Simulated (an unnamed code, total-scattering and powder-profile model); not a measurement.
## Cell from a noisy scan: Ba3V

Simulated profile: kinematic lines, pseudo-Voigt shape with a Gaussian part from the instrument and a Lorentzian part 0.9λ/(D cos θ) + 4ε tan θ from the sample; no absorption or asymmetry.

Set-up: Cu Kα1+Kα2 X-rays, λ = 1.5406 Å (Kα1); 5° to 70° in steps of 0.01°; instrument width H² = U tan²θ + V tan θ + W with U = 0.008, V = -0.00592, W = 0.0112 deg²; strongest peak 10000 counts, Poisson noise, background 1 % of it at low angle. The phase is pure Ba3V. A made-up structure: cell and coordinates come from a PBEsol relaxation of a made-up starting structure. Peaks picked from the smoothed scan:

```
2θ (°)  height  FWHM (°)
22.215    26.9     0.390
24.778    37.9     0.402
25.879    25.8     0.341
28.956   100.0     0.435
33.510    20.5     0.439
37.466     2.5     0.401
39.097     8.6     0.466
43.624    23.2     0.493
45.420    22.3     0.462
49.462    13.6     0.463
50.813     4.9     0.434
51.409     4.1     0.182
52.352     4.7     0.201
53.252    15.4     0.882
56.096     3.6     0.493
58.818     2.8     0.369
59.792     3.4     0.763
64.751     9.0     0.596
67.653     5.6     0.534
69.314     3.1     0.814
```

Picked widths are read at half the prominence, so those of peaks with close neighbours or at the end of the range are artefacts. Each line has a Kα2 partner, which isn't picked apart here.

Q: What cell do the peaks give, and how far can it be trusted?

On hexagonal axes (1/d² = 4(h² + hk + k²)/(3a²) + l²/c²) the peaks free of neighbours at other d are 22.215° = 003, 24.778° = 100, 25.879° = 101, 33.510° = 103, 37.466° = 005, 39.097° = 104, 43.624° = 110, 49.462° = 113, 56.096° = 203, 67.653° = 108. Least squares on the picked positions gives a = 4.1472 Å, c = 11.9956 Å, r.m.s. 0.0069° in 2θ. The other picked peaks are weak, overlap or lie at the end of the range, and are left out of the fit. Where Kα1 and Kα2 aren't resolved the maximum lies above the Kα1 position, which biases the cell low.

The simulation used a = 4.1491 Å, c = 12.0063 Å in P-6m2, with crystallites of 25 nm and microstrain 0.001; 28 lines above 0.2 % of the strongest lie in the range and 20 maxima were picked. The fitted edges miss the true ones by up to 0.0108 Å.

In the true structure no condition holds for general hkl: the lattice is primitive. The space group sets no further condition on zones or rows. Absences alone leave P3, P-3, P312, P321, P3m1, P31m, P-31m, P-3m1, P6, P-6, P6/m, P622, P6mm, P-6m2, P-62m and P6/mmm; intensities must choose among them.

Cost of the run (unnamed code, cell relaxation, PBEsol, spin-polarised, Ba3V, 4 atoms, k-mesh 8×8×2, cutoff 420 eV): 44 s of wall time on 4 threads of Arm Neoverse V2, shared host.

[Logs are printed without paths, hosts, clocks, repeated set-up lines and the standing remarks that a program may print on its own settings, such as how far it seeks lower states.]

[A formula made up here can match a known compound.]
